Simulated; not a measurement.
# Squeezing and shearing random alloy of the monoclinic HfO2 with Si on Hf sites line, x = 0.0938 (96 atoms): runs compared

Aim: relax random alloy of the monoclinic HfO2 with Si on Hf sites line, x = 0.0938 (96 atoms), then change its volume and shape to read moduli from the stress.

Computed with an electronic-structure code: Kohn-Sham DFT, r2SCAN, PAW (set soft_2), plane waves.

## 1. The cell as built

The cell holds 96 atoms: 29 Hf, 64 O and 3 Si. Cell: a = 10.212 Å, b = 10.312 Å, c = 10.570 Å, α = 90.0°, β = 99.6°, γ = 90.0°. It derives from HfO2 (monoclinic HfO2 with Si on Hf sites) and SiO2, repeated 2×2×2. Monoclinic HfO2 with Si on Hf sites: 96 atoms, 3 of 32 Hf sites given to Si at random, cell and internal coordinates interpolated linearly between the end members (Vegard's rule); not relaxed, displaced by a Gaussian of 0.02 Å. Lattice constants are starting values near those of PBE.

Limits known from the start: The Brillouin zone is sampled at Γ only. The levels lack spin–orbit coupling, which is large for the heavy elements here.

## 2. The reference run

The reference is a single point at the end of the relaxation.

Every strained cell starts from the geometry of this run, and its atoms are relaxed with the cell held.

Its input, with most atom lines left out:

```yaml
crystal:
  lattice:
    - [10.17001, 0.10178, 0.01527]
    - [0.10277, 10.19894, 0.10388]
    - [-1.73985, 0.08742, 10.51511]
  atoms:
    - { symbol: Hf, position: [0.13416, 0.02217, 0.10414] }
    - { symbol: Hf, position: [0.36839, 0.26537, 0.14143] }
    - { symbol: Hf, position: [0.36107, 0.47434, 0.39275] }
    - { symbol: Hf, position: [0.13491, 0.23228, 0.34957] }
    - { symbol: O, position: [0.02831, 0.16065, 0.1785] }
    - { symbol: O, position: [0.48377, 0.40898, 0.07477] }
    - { symbol: O, position: [0.46821, 0.33596, 0.31486] }
    [... atom lines 8 to 96 left out ...]
kpoints:
  mp_grid: { grid: [1, 1, 1] }
hamiltonian:
  xc: r2scan
scf:
  occupations: { method: fixed }
output:
  forces: true
  stress: true
  populations: intrinsic
  dos:
    method: { smearing: { sigma: 0.08 } }
    de: 0.1
    projected: { site_lists: { Hf: [Hf], O: [O], Si: [Si] } }
  eigenvalues: true
  write_density: true
  write_potential: true
  volumetric_format: npy
```

```
free energy per atom   : -5153.6573 eV/atom
r.m.s. force component : 0.00862 eV/Å
pressure               : 0.01843 GPa
```

Filled and empty levels are parted by 4.74 eV at Γ alone; the mesh holds the band edges only if they fold onto it, so the gap at this level can be narrower or closed.

## 3. The runs

Each row is one run, on 4 threads of Intel Xeon Platinum 8375C at 2.90GHz (Ice Lake), shared host. The free energy is the program's total, comparable only between runs with the same functional, potentials and atoms.

```
                                 run  atoms    outcome  ionic steps, all passes  free energy (eV)     time  host memory (GiB)
           Single point at the start     96  converged                        -       -494740.041     50 s                4.0
              Cell and atoms relaxed     96  converged                        9       -494751.097  5.9 min                4.0
Single point at the relaxed geometry     96  converged                        -       -494751.097     65 s                4.0
                         Volume -3 %     96  converged                        6       -494750.422  5.4 min                3.9
                         Volume +3 %     96  converged                        5       -494750.506  3.7 min                4.2
                         Volume -6 %     96  converged                        7       -494748.280  5.2 min                3.9
                         Volume +6 %     96  converged                        7       -494748.878  5.3 min                4.3
                        Volume -10 %     96  converged                        7       -494742.807  3.6 min                3.7
            Stretched by 1 % along x     96  converged                        4       -494750.979  2.9 min                4.0
           Compressed by 1 % along x     96  converged                        3       -494750.969  3.3 min                4.0
                Sheared by 2 % in xy     96  converged                        5       -494750.932  4.3 min                4.0
```

In some runs the program notes that the SCF threshold is loose for the stress.

## 4. Pressure against volume

Atoms are relaxed at each volume, in the scaled cell.

```
volume change (%)  volume (Å³/atom)  energy change (meV/atom)  pressure (GPa)  largest move on relaxing (Å)  bonds  gap (eV)
              -10            10.225                     86.35           25.85                          0.33    219                4.99
               -6            10.680                     29.34           14.42                          0.23    219                4.88
               -3            11.021                      7.03            6.74                          0.10    217                4.79
               +0            11.362                      0.00            0.02                             -    216                4.74
               +3            11.702                      6.15           -5.63                          0.09    215                4.72
               +6            12.043                     23.11          -10.09                          0.18    215                4.69
```

## 5. Uniaxial strain and shear

Stress (GPa, compression positive) less that of the relaxed cell, atoms relaxed:

```
                   strain      xx      yy      zz      xy  energy change (meV/atom)
 stretched by 1 % along x  -3.450  -1.385  -1.135   0.057                      1.23
compressed by 1 % along x   3.816   1.709   1.478  -0.039                      1.33
     sheared by 2 % in xy   0.195   0.183  -0.005  -2.394                      1.72
```

## 6. What came out

The bulk modulus, from the slope of pressure against ln V over the three points nearest the relaxed volume, is 206 GPa; a quadratic over all points gives a pressure derivative of about 4.0. The count of bonds runs from 215 to 219 over the series, so at some points contacts cross the cutoffs. The gap goes from 4.99 eV at the smallest volume to 4.69 eV at the largest, -1.8 eV per unit of ln V by a straight line, on the run's k-points. In the Cartesian axes of the cell, finite differences give C11 = 363, C12 = 155, C13 = 131 and C66 = 120 GPa (the shear of 2 % is the engineering strain, εxy = 0.01).

**Limits.** Strains are finite and relaxations stop at the force tolerance of the input, which can leave moduli too stiff; they are those of a static cell at zero temperature. Volumes are changed with the cell's shape held, so in an anisotropic solid the modulus lies over the one under free hydrostatic load. The program notes that the SCF threshold of the relaxations is loose for the stress. The host structure and its lattice constant were typed by rule, without a check against the phase diagram.

The DFT runs together took 42 min of wall time.

[Logs are printed without paths, hosts, clocks, repeated set-up lines and the standing remarks that a program may print on its own settings, such as how far it seeks lower states.]

[Hosts, paths, dates, database ids (printed as entryN), source tags and the programs' standing remarks are cut or masked in the printed files.]
